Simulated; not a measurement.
**Simulated STM of Ag(100)-p(2x2)-Sn, hollow site**

Wanted: filled- and empty-state images of Ag(100)-p(2x2)-Sn, hollow site.

Method: plane-wave DFT, PBE, built-in PAW, in the first sound run; inputs show where later runs differ.

**1. The structure**

The cell holds 17 atoms: 16 Ag and 1 Sn. Its edges and angles: a = 5.784 Å, b = 5.784 Å, c = 25.186 Å, α = 90.0°, β = 90.0°, γ = 90.0°. Vacuum lies along c.

**2. Relaxation**

The structure is relaxed first, because levels and dipoles at a surface follow the positions of the outer atoms.

Input file input.yaml:

```yaml
crystal:
  lattice:
    - [5.7841334701, 0.0, 0.0]
    - [0.0, 5.7841334701, 0.0]
    - [0.0, 0.0, 25.1859019967]
  atoms:
    - { symbol: Ag, position: [0.25, 0.25, 0.3374903945] }
    - { symbol: Ag, position: [0.25, 0.75, 0.3374903945] }
    - { symbol: Ag, position: [0.75, 0.25, 0.3374903945] }
    - { symbol: Ag, position: [0.75, 0.75, 0.3374903945] }
    - { symbol: Ag, position: [0.0, 0.0, 0.4186866129] }
    - { symbol: Ag, position: [0.0, 0.5, 0.4186866129] }
    - { symbol: Ag, position: [0.5, 0.0, 0.4186866129] }
    - { symbol: Ag, position: [0.5, 0.5, 0.4186866129] }
    - { symbol: Ag, position: [0.25, 0.25, 0.4998828313] }
    - { symbol: Ag, position: [0.25, 0.75, 0.4998828313] }
    - { symbol: Ag, position: [0.75, 0.25, 0.4998828313] }
    - { symbol: Ag, position: [0.75, 0.75, 0.4998828313] }
    - { symbol: Ag, position: [0.0, 0.0, 0.5810790498] }
    - { symbol: Ag, position: [0.0, 0.5, 0.5810790498] }
    - { symbol: Ag, position: [0.5, 0.0, 0.5810790498] }
    - { symbol: Ag, position: [0.5, 0.5, 0.5810790498] }
    - { symbol: Sn, position: [0.25, 0.25, 0.6625096055] }
kpoints:
  mp_grid: { grid: [5, 5, 1] }
hamiltonian:
  xc: pbe
scf:
  occupations: { method: fermi_dirac, width: 0.1 }
  convergence: { dr2_threshold: 1.0e-08 }
efield:
  axis: 3
  dipole_correction: true
  ramp_position: 0.97
  ramp_width: 0.06
relax:
  f_tol: 0.015
  max_steps: 90
  constraints: [{ sites: [0, 1, 2, 3, 4, 5, 6, 7] }]
output:
  write_potential: true
  write_density: true
  volumetric_format: npy
```

On the command line:

```
$ dft run input.yaml --threads 4 --pin off --max-ram 12288MiB --backend cpu --events-out ev --progress --plain --runs-dir out
```

Numbers of over 12 decimals in the logs are rounded to 6 here.

The log of the run:

```text
Engine: dft, x86_64-unknown-linux-gnu
Pseudopotentials: kind: paw
Pseudopotential: Ag, paw, valence charge 19, recommended cutoff 420 eV (normal), Ag.paw
Pseudopotential: Sn, paw, valence charge 14, recommended cutoff 420 eV (normal), Sn.paw
Functional definition: PBE
  parameter kappa = 0.804
  parameter beta = 0.066725
  exchange = pbe_x(kappa = kappa, mu = beta*pi^2/3)
  correlation = pbe_c(beta = beta)
Crystal: 17 atoms, lattice volume = 842.625 Å³
Basis set: ecut = 420 eV, 16529 PW (Γ), exchange–correlation on 80×80×360 points (8 copies of the dense FFT grid, shifted against one another)
Bands: 191, of which v1, the nominal top of the filled ones, is band 159 counted from 1 (158 counted from 0)
Symmetry: 8 space group operations
Space group: P4mm (ITA 99), of the structure as read, at distance tolerance 9.4e-5 Å
k-points: 6 of 25
Non-local potential: Ag, projectors of the file, l = 0: 3, l = 1: 2, l = 2: 2, l = 3: 1
Non-local potential: Sn, projectors of the file, l = 0: 2, l = 1: 2, l = 2: 2, l = 3: 2
PAW form: soft (Blöchl's): semilocal exchange-correlation on the pseudo side does not see the compensation charge
PAW one-centre angular grid: Ag, 590 points (default); XC on 64 Gauss nodes
PAW one-centre angular grid: Sn, 590 points (default); XC on 64 Gauss nodes
Initial density: superposition of atomic densities (neutral atoms: chi_scale 0, normalization atom), corrected by the library's trained network
Initial wavefunctions: pseudopotential atomic-orbital guess
Functional: x = pbe(κ = 0.804, μ = 0.219515), c = pbe(β = 0.066725)
SCF iter   1: F=—  HF=-127469.405116 eV  |F-HF|=—  |Δ(HF+E_count)|=         —  Δρ=1.32e-3  dr2=1.20e-1  ethr=1.77e-3  p=0.015 e·Å  D=3.33e-3 V/Å  ΔV_dip=-0.08 eV  dr2_dipole=1.59e-4  V_vac-E_F(+/−)=4.05/4.14 eV  ⟨swp⟩=6.7  Hψ=4614  notcnv=0  defer=64
efield: sawtooth ramp at fractional position 0.9700 (set: `efield.ramp_position`, or a place that a band, a saddle search or an elastic batch's reference lends), width 0.0600; the density the first Hamiltonian is built on has a dipole p = 0.015 e·Å; the dipole correction subtracts the counter field D = 3.33e-3 V/Å, which shifts the + side's vacuum level by -0.08 eV against the − side's; the planar-averaged density in the ramp window peaks in size at 5.6e-6 e/Å³
preconditioner: auto → LDOS  [metal: Δε(μ)=0.041 eV  Ē_g=9.570 eV  σ=0.100 eV  W_gap=0.10  n_scr=166 (ndim 8)  ℏωp=17.6 eV  f_vac=0.593  D(μ)=7.60/eV (n_scr^D=30)  β→1.0]
SCF iter   2: F=—  HF=-127469.417779 eV  |F-HF|=—  |Δ(HF+E_count)|=   1.27e-2  Δρ=9.66e-4  dr2=1.12e-2  ethr=3.77e-5  p=0.010 e·Å  D=2.15e-3 V/Å  ΔV_dip=-0.05 eV  dr2_dipole=4.61e-4  V_vac-E_F(+/−)=4.16/4.21 eV  ⟨swp⟩=2.5  Hψ=2324  notcnv=0  defer=104
SCF iter   3: F=—  HF=-127469.416926 eV  |F-HF|=—  |Δ(HF+E_count)|=   8.53e-4  Δρ=6.96e-4  dr2=7.25e-3  ethr=3.52e-6  p=0.007 e·Å  D=1.57e-3 V/Å  ΔV_dip=-0.04 eV  dr2_dipole=2.63e-4  V_vac-E_F(+/−)=4.17/4.21 eV  ⟨swp⟩=2.3  Hψ=1975  notcnv=0  defer=104
SCF iter   4: F=—  HF=-127469.415782 eV  |F-HF|=—  |Δ(HF+E_count)|=   1.14e-3  Δρ=2.16e-4  dr2=1.57e-3  ethr=2.28e-6  p=0.005 e·Å  D=1.09e-3 V/Å  ΔV_dip=-0.03 eV  dr2_dipole=8.47e-5  V_vac-E_F(+/−)=4.18/4.21 eV  ⟨swp⟩=2.2  Hψ=1483  notcnv=0  defer=104
SCF iter   5: F=—  HF=-127469.415639 eV  |F-HF|=—  |Δ(HF+E_count)|=   1.42e-4  Δρ=1.03e-4  dr2=1.22e-4  ethr=4.93e-7  p=0.004 e·Å  D=7.95e-4 V/Å  ΔV_dip=-0.02 eV  dr2_dipole=1.23e-5  V_vac-E_F(+/−)=4.20/4.22 eV  ⟨swp⟩=2.0  Hψ=1524  notcnv=0  defer=104
SCF iter   6: F=—  HF=-127469.415540 eV  |F-HF|=—  |Δ(HF+E_count)|=   9.90e-5  Δρ=2.31e-5  dr2=9.63e-6  ethr=3.82e-8  p=0.003 e·Å  D=5.87e-4 V/Å  ΔV_dip=-0.01 eV  dr2_dipole=2.17e-6  V_vac-E_F(+/−)=4.20/4.22 eV  ⟨swp⟩=2.0  Hψ=2003  notcnv=0  defer=104
SCF iter   7: F=—  HF=-127469.415093 eV  |F-HF|=—  |Δ(HF+E_count)|=   4.47e-4  Δρ=8.05e-6  dr2=6.93e-7  ethr=3.03e-9  p=0.002 e·Å  D=4.97e-4 V/Å  ΔV_dip=-0.01 eV  dr2_dipole=7.48e-8  V_vac-E_F(+/−)=4.20/4.22 eV  ⟨swp⟩=2.0  Hψ=1651  notcnv=0  defer=105
SCF iter   8: F=—  HF=-127469.415094 eV  |F-HF|=—  |Δ(HF+E_count)|=   7.06e-7  Δρ=2.24e-6  dr2=5.00e-8  ethr=2.18e-10  p=0.002 e·Å  D=4.54e-4 V/Å  ΔV_dip=-0.01 eV  dr2_dipole=5.84e-11  V_vac-E_F(+/−)=4.20/4.22 eV  ⟨swp⟩=2.0  Hψ=1598  notcnv=0  defer=105
SCF iter   9: F=—  HF=-127469.415094 eV  |F-HF|=—  |Δ(HF+E_count)|=   8.56e-8  Δρ=1.03e-6  dr2=1.32e-8  ethr=3.14e-12  p=0.002 e·Å  D=4.46e-4 V/Å  ΔV_dip=-0.01 eV  dr2_dipole=5.18e-10  V_vac-E_F(+/−)=4.20/4.22 eV  ⟨swp⟩=9.0  Hψ=7140  notcnv=0
SCF iter  10: F=-127469.415094 eV  HF=-127469.415094 eV  |F-HF|=2.55e-9  |Δ(HF+E_count)|=   1.88e-8  Δρ=2.92e-7  dr2=1.73e-9  ethr=3.14e-12  p=0.002 e·Å  D=4.43e-4 V/Å  ΔV_dip=-0.01 eV  dr2_dipole=1.82e-10  V_vac-E_F(+/−)=4.20/4.22 eV  ⟨swp⟩=8.0  Hψ=6653  notcnv=0
SCF 1 converged in 10 iterations: F = -127469.415094 eV  dr2 = 1.73e-9
  greatest PAW one-centre occupation: 1.000 electrons in one spin orbital (limit 2), on the Ag atom at site 11 (counted from 0), in its partial waves of l = 0
relax step   1: F+E_penalty+E_count = -127469.41509428 eV  Δ(F+E_penalty+E_count) = +0.000e0 eV  max|allowed force component| = 5.929e-1 eV/Å  Δτ_max = 0.0000 Å  (10 SCF iters, accepted)
Initial density: handed on by an earlier stage of this run
Initial wavefunctions: those handed on with the density
iter 1 solved again at ethr=7.36e-5 eV; its pass at ethr=3.10e-3 eV (dr2=2.34e-1 eV) is discarded
SCF iter   1: F=—  HF=-127469.577072 eV  |F-HF|=—  |Δ(HF+E_count)|=         —  Δρ=4.44e-3  dr2=2.28e-1  ethr=7.36e-5  p=0.002 e·Å  D=4.43e-4 V/Å  ΔV_dip=-0.01 eV  dr2_dipole=4.25e-2  V_vac-E_F(+/−)=4.25/4.26 eV  ⟨swp⟩=2.0  Hψ=4402  notcnv=0  defer=106
efield: sawtooth ramp at fractional position 0.9700 (set: `efield.ramp_position`, or a place that a band, a saddle search or an elastic batch's reference lends), width 0.0600; the density the first Hamiltonian is built on has a dipole p = 0.002 e·Å; the dipole correction subtracts the counter field D = 4.43e-4 V/Å, which shifts the + side's vacuum level by -0.01 eV against the − side's; the planar-averaged density in the ramp window peaks in size at 1.9e-6 e/Å³
preconditioner: auto → LDOS  [metal: Δε(μ)=0.042 eV  Ē_g=9.564 eV  σ=0.100 eV  W_gap=0.10  n_scr=166 (ndim 8)  ℏωp=17.6 eV  f_vac=0.588  D(μ)=7.83/eV (n_scr^D=30)  β→1.0]
SCF iter   2: F=—  HF=-127469.557768 eV  |F-HF|=—  |Δ(HF+E_count)|=   1.93e-2  Δρ=3.26e-3  dr2=2.68e-1  ethr=7.18e-5  p=-0.008 e·Å  D=-1.80e-3 V/Å  ΔV_dip=0.05 eV  dr2_dipole=6.87e-2  V_vac-E_F(+/−)=4.27/4.22 eV  ⟨swp⟩=2.0  Hψ=1980  notcnv=0  defer=106
[...]
SCF 3 converged in 9 iterations: F = -127469.533143 eV  dr2 = 5.41e-9
relax step   3: F+E_penalty+E_count = -127469.53314284 eV  Δ(F+E_penalty+E_count) = -1.012e-2 eV  max|allowed force component| = 1.556e-2 eV/Å  Δτ_max = 0.0699 Å  (9 SCF iters, accepted)
SCF iter   1: F=—  HF=-127469.533774 eV  |F-HF|=—  |Δ(HF+E_count)|=         —  Δρ=8.03e-5  dr2=5.01e-5  ethr=1.87e-7  p=-0.017 e·Å  D=-3.66e-3 V/Å  ΔV_dip=0.09 eV  dr2_dipole=5.41e-7  V_vac-E_F(+/−)=4.29/4.20 eV  ⟨swp⟩=3.2  Hψ=2586  notcnv=0  defer=106
efield: sawtooth ramp at fractional position 0.9700 (set: `efield.ramp_position`, or a place that a band, a saddle search or an elastic batch's reference lends), width 0.0600; the density the first Hamiltonian is built on has a dipole p = -0.017 e·Å; the dipole correction subtracts the counter field D = -3.66e-3 V/Å, which shifts the + side's vacuum level by +0.09 eV against the − side's; the planar-averaged density in the ramp window peaks in size at 2.1e-6 e/Å³
preconditioner: auto → LDOS  [metal: Δε(μ)=0.046 eV  Ē_g=9.608 eV  σ=0.100 eV  W_gap=0.11  n_scr=166 (ndim 8)  ℏωp=17.6 eV  f_vac=0.591  D(μ)=7.66/eV (n_scr^D=30)  β→1.0]
SCF iter   2: F=—  HF=-127469.533742 eV  |F-HF|=—  |Δ(HF+E_count)|=   3.12e-5  Δρ=4.79e-5  dr2=3.24e-5  ethr=1.57e-8  p=-0.017 e·Å  D=-3.64e-3 V/Å  ΔV_dip=0.09 eV  dr2_dipole=1.35e-6  V_vac-E_F(+/−)=4.29/4.20 eV  ⟨swp⟩=2.0  Hψ=2175  notcnv=0  defer=106
SCF iter   3: F=—  HF=-127469.533785 eV  |F-HF|=—  |Δ(HF+E_count)|=   4.22e-5  Δρ=1.51e-5  dr2=4.01e-6  ethr=1.02e-8  p=-0.017 e·Å  D=-3.63e-3 V/Å  ΔV_dip=0.09 eV  dr2_dipole=6.11e-7  V_vac-E_F(+/−)=4.29/4.20 eV  ⟨swp⟩=2.0  Hψ=1744  notcnv=0  defer=106
SCF iter   4: F=—  HF=-127469.533303 eV  |F-HF|=—  |Δ(HF+E_count)|=   4.82e-4  Δρ=1.08e-5  dr2=1.36e-6  ethr=1.26e-9  p=-0.017 e·Å  D=-3.62e-3 V/Å  ΔV_dip=0.09 eV  dr2_dipole=1.57e-7  V_vac-E_F(+/−)=4.29/4.20 eV  ⟨swp⟩=2.0  Hψ=1997  notcnv=0  defer=106
SCF iter   5: F=—  HF=-127469.533303 eV  |F-HF|=—  |Δ(HF+E_count)|=   1.05e-7  Δρ=3.98e-6  dr2=2.09e-7  ethr=4.26e-10  p=-0.017 e·Å  D=-3.62e-3 V/Å  ΔV_dip=0.09 eV  dr2_dipole=3.17e-8  V_vac-E_F(+/−)=4.29/4.20 eV  ⟨swp⟩=2.0  Hψ=1991  notcnv=0  defer=106
SCF iter   6: F=—  HF=-127469.533303 eV  |F-HF|=—  |Δ(HF+E_count)|=   1.20e-8  Δρ=1.01e-6  dr2=1.37e-8  ethr=6.58e-11  p=-0.017 e·Å  D=-3.61e-3 V/Å  ΔV_dip=0.09 eV  dr2_dipole=1.72e-9  V_vac-E_F(+/−)=4.29/4.20 eV  ⟨swp⟩=2.2  Hψ=1897  notcnv=0  defer=106
SCF iter   7: F=-127469.533303 eV  HF=-127469.533303 eV  |F-HF|=1.59e-8  |Δ(HF+E_count)|=   3.41e-9  Δρ=4.05e-7  dr2=1.33e-9  ethr=3.14e-12  p=-0.017 e·Å  D=-3.61e-3 V/Å  ΔV_dip=0.09 eV  dr2_dipole=3.29e-11  V_vac-E_F(+/−)=4.29/4.20 eV  ⟨swp⟩=8.0  Hψ=6688  notcnv=0
SCF 4 converged in 7 iterations: F = -127469.533303 eV  dr2 = 1.33e-9
relax step   4: F+E_penalty+E_count = -127469.53330256 eV  Δ(F+E_penalty+E_count) = -1.597e-4 eV  max|allowed force component| = 2.879e-3 eV/Å  Δτ_max = 0.0041 Å  (7 SCF iters, accepted)
NSCF: frozen V_eff on 6 k-points
the band table was solved once a step of the walk had ended and its energy, with any forces and stress, was formed, with the checks that follow a solve (5367 applications of the Hamiltonian). They found nothing against the state; the energy, forces and stress were not computed again (output.eigenvalues in the input reference)
WARN: The output density's exchange-correlation potential varies sharply where the density is thin. Do not read a vacuum level from v_tot or v_xc, or from such a field of the output density. On a cell that repeats whose density bears no net charge and no dipole along the vacuum's axis use v_es (v_loc + v_h of the components); under efield.dipole_correction with no amplitude use v_es + v_field, which holds any externa [...]
SCF converged after 7 iterations
Free energy (F): -127469.533303 eV
Harris-Foulkes:  -127469.533303 eV  (|F-HF|=1.59e-8)
Internal energy: -127469.293391 eV  (E = F + TS)
E sigma→0 (E₀):  -127469.413347 eV
Entropy (-TS):   -0.239911 eV (-14.112 meV/atom)
Fermi energy:    3.247308 eV
Dipole field:    D = -0.003610 V/Å  (p = -0.016812 e·Å, saw-weighted, corrected)
Work function:   Φ+ = 4.2905 eV   Φ− = 4.1995 eV
Levels:          The Fermi level and band energies are counted from a zero that moves with the ramp; work functions are not
--- Per-component energies (eV) ---
  E_band       = -8185.413372
  E_kinetic    = 8619.576241
  E_local      = -527618.705729  (includes V_loc(G=0)·N_el)
  E_nonlocal   = 1249.875135
  E_hartree    = 260176.882116
  E_xc         = -3333.956376
  E_vxc        = -3844.911756  (∫ρ·V_xc dr)
  E_paw        = -66570.808955  (= ΣΔE_a)
  E_vpaw       = -6944.149096  (= ΣTr[D̂ρ^β])
  E_aug_tail   = 0.005167  (compensation charges beyond the density's cutoff)
  E_efield     = 0.000030  (sawtooth field / dipole correction)
  E_vefield    = -0.868134  (∫n·V_field dr)
  E_ewald      = 200007.838980
  E_smearing   = -0.239911  (= −TS)
  E_closure    = -0.000000  (closes the sum)
  Σ components = -127469.533303   (vs F -127469.533303, Δ=0.00e0)
--- Forces (eV/Å), atoms counted from 1 ---
  atom   1  Ag    -0.00000000     0.00000000    -0.10813880
  atom   2  Ag    -0.00000000     0.00000000    -0.09667095
  atom   3  Ag    -0.00000000    -0.00000000    -0.09667095
  atom   4  Ag    -0.00000000     0.00000000    -0.06921505
  atom   5  Ag     0.02282361     0.02282361     0.09310933
  atom   6  Ag     0.02282361    -0.02282361     0.09310933
  atom   7  Ag    -0.02282361     0.02282361     0.09310933
  atom   8  Ag    -0.02282361    -0.02282361     0.09310933
  atom   9  Ag     0.00000000     0.00000000     0.00033920
  atom  10  Ag    -0.00000000    -0.00000000    -0.00093249
  atom  11  Ag     0.00000000    -0.00000000    -0.00093249
  atom  12  Ag    -0.00000000     0.00000000    -0.00195571
  atom  13  Ag     0.00287855     0.00287855     0.00113619
  atom  14  Ag     0.00287855    -0.00287855     0.00113619
  atom  15  Ag    -0.00287855     0.00287855     0.00113619
  atom  16  Ag    -0.00287855    -0.00287855     0.00113619
  atom  17  Sn    -0.00000000     0.00000000    -0.00280764
  max |Σ_I F_I| component: 2.78e-6 eV/Å
--- Band table (eV; the first three rows and the last of 6) ---
  k-point 0: bands = [... 155 lower, 2.7876, 2.8295, 2.8318, 3.2269, 3.2934, 3.3204, 3.3204, 3.4347, ... 28 higher]
  k-point 1: bands = [... 155 lower, 2.7576, 2.9925, 3.0006, 3.1864, 3.4518, 3.5264, 3.7964, 4.2305, ... 28 higher]
  k-point 2: bands = [... 155 lower, 2.2195, 3.2260, 3.2815, 3.6416, 3.8059, 4.0783, 4.3333, 4.4741, ... 28 higher]
  k-point 5: bands = [... 155 lower, 1.2469, 1.5766, 2.0434, 2.4969, 2.8036, 3.2790, 3.7497, 4.4553, ... 28 higher]
--- Relaxed structure (4 steps of the walk, 4 accepted, 0 SCFs on fresh bases) ---
  F+E_penalty+E_count = -127469.53330256 eV   max|allowed force component| = 2.879e-3 eV/Å
  atoms:
    - { symbol: Ag, position: [0.250000, 0.250000, 0.3374903945] }
    - { symbol: Ag, position: [0.250000, 0.750000, 0.3374903945] }
    - { symbol: Ag, position: [0.750000, 0.250000, 0.3374903945] }
    - { symbol: Ag, position: [0.750000, 0.750000, 0.3374903945] }
    - { symbol: Ag, position: [0.0, 0.0, 0.4186866129] }
    - { symbol: Ag, position: [0.0, 0.500000, 0.4186866129] }
    - { symbol: Ag, position: [0.500000, 0.0, 0.4186866129] }
    - { symbol: Ag, position: [0.500000, 0.500000, 0.4186866129] }
    - { symbol: Ag, position: [0.250000, 0.250000, 0.502708] }
    - { symbol: Ag, position: [0.250000, 0.750000, 0.502422] }
    - { symbol: Ag, position: [0.750000, 0.250000, 0.502422] }
    - { symbol: Ag, position: [0.750000, 0.750000, 0.502382] }
    - { symbol: Ag, position: [-0.00569033, -0.00569033, 0.586268] }
    - { symbol: Ag, position: [-0.00569033, 0.505690, 0.586268] }
    - { symbol: Ag, position: [0.505690, -0.00569033, 0.586268] }
    - { symbol: Ag, position: [0.505690, 0.505690, 0.586268] }
    - { symbol: Sn, position: [0.250000, 0.250000, 0.659813] }
```

It took 76 s on 4 threads of Intel Xeon Platinum 8488C (Sapphire Rapids), shared host; peak memory 3.3 GiB; 4.9 min of CPU time.

Relaxation path:

```csv
step,energy less that of the first step (eV),largest force component (eV/Å)
1,0.0000,0.5929
2,-0.1079,0.0742
3,-0.1180,0.0156
4,-0.1182,0.0029
```

The run keeps the 8 symmetry operations that it works with, so distortions that break them were not tested.

The atoms that moved most (Å):

```csv
atom,dx,dy,dz,length
Ag13,-0.033,-0.033,0.131,0.139
Ag15,0.033,-0.033,0.131,0.139
Ag14,-0.033,0.033,0.131,0.139
Ag16,0.033,0.033,0.131,0.139
Ag9,0.000,0.000,0.071,0.071
Sn17,0.000,0.000,-0.068,0.068
Ag11,0.000,0.000,0.064,0.064
Ag10,0.000,0.000,0.064,0.064
```

Numbers from this step:

```
energy at zero smearing        : -127469.4133 eV
work function, upper face      : 4.290 eV
work function, lower face      : 4.200 eV
dipole along the normal        : -0.01681 e·Å
step between the vacuum levels : 0.09093 eV
```

The relaxation took 4 steps and lowered the energy by 0.12 eV; the largest force on the free atoms ends at 0.0029 eV/Å.

The work function of the upper face is 4.29 eV.

[end of part 1 of 3]

[Logs are printed without paths, hosts, clocks, repeated set-up lines and the standing remarks that a program may print on its own settings, such as how far it seeks lower states.]

[Hosts, paths, dates, database ids (printed as entryN), source tags and the programs' standing remarks are cut or masked in the printed files.]
